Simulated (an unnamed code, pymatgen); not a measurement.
## Powder indexing, worked

Radiation: neutrons of λ = 1.225 Å. One phase. It contains Hg, Al and C.

Calculated pattern (pymatgen): kinematic powder neutron diffraction, constant wavelength, bound coherent scattering lengths of natural elements, Lorentz factor 1/(sin² θ cos θ), nuclear scattering alone, no thermal factor. In this Laue class inequivalent planes fall at the same angle; a line is named by one strong member, which may differ between radiations. Listed are the 25 strongest lines between 10° and 70°, the first 24.

2θ in degrees (relative intensity): 10.702 (3.9), 21.498 (0.1), 23.652 (1.2), 26.025 (100), 32.175 (70), 32.492 (32), 40.583 (7.8), 41.583 (69), 43.063 (1.6), 43.804 (1.1), 47.279 (0.1), 48.395 (0.3), 49.714 (31), 50.378 (27), 53.528 (29), 53.739 (80), 59.505 (4.1), 61.238 (24), 61.984 (3.9), 65.670 (0.4), 66.759 (39), 67.312 (17), 68.046 (6.8), 69.975 (39)

Find the lattice, the cell and the symmetry.

The lines index on hexagonal axes, where 1/d² = 4(h² + hk + k²)/(3a²) + l²/c². Least squares over the listed lines gives 4/(3a²) = 0.111954 and 1/c² = 0.023181 Å⁻².

```
2θ (°)  1/d² obs  hkl  1/d² calc
10.702   0.02318  001    0.02318
21.498   0.09272  002    0.09272
23.652   0.11195  100    0.11195
26.025   0.13514  101    0.13514
32.175   0.20468  102    0.20468
32.492   0.20862  003    0.20863
40.583   0.32058  013    0.32058
41.583   0.33587  110    0.33586
43.063   0.35905  111    0.35904
43.804   0.37090  004    0.37089
47.279   0.42858  112    0.42859
48.395   0.44782  200    0.44782
49.714   0.47100  021    0.47100
50.378   0.48284  104    0.48285
53.528   0.54053  202    0.54054
53.739   0.54449  113    0.54449
59.505   0.65644  203    0.65644
61.238   0.69148  105    0.69147
```

(The table shows the first 18 lines; the rest index alike.) Cell: a = 3.4510 Å, c = 6.5681 Å; volume 67.7 Å³.

In the true structure no condition holds for general hkl: the lattice is primitive. The space group sets no further condition on zones or rows. Absences alone leave P3, P-3, P312, P321, P3m1, P31m, P-31m, P-3m1, P6, P-6, P6/m, P622, P6mm, P-6m2, P-62m and P6/mmm; intensities must choose among them.

The lines alone don't give the cell's content. In the model, 1 formula unit of Al2HgC2 fills the cell, 13.5 Å³ a site, density 6.83 g/cm³.

The structure behind the pattern is Al2HgC2 in P-3m1 (no. 164):

| site | atom | x | y | z |
| --- | --- | --- | --- | --- |
| 1a | Hg | 0 | 0 | 0 |
| 2d | Al | 2/3 | 1/3 | 0.6485 |
| 2d | C | 2/3 | 1/3 | 0.3102 |

The structure is made up (other elements in a known structure type) and was relaxed with DFT (PBE) in that symmetry; it need not be stable.

Run times and hardware (Al2HgC2), all on 4 threads of AMD EPYC 9B14 (Zen 4), shared host:

| program | run | level | atoms | k-mesh | cutoff | wall time |
| --- | --- | --- | --- | --- | --- | --- |
| pymatgen | neutron powder pattern | – | – | – | – | 1.1 s |
| unnamed code | cell relaxation | PBE | 5 | 9×9×5 | 420 eV | 6.4 s |

[Logs are printed without paths, hosts, clocks, repeated set-up lines and the standing remarks that a program may print on its own settings, such as how far it seeks lower states.]

[A formula made up here can match a known compound.]
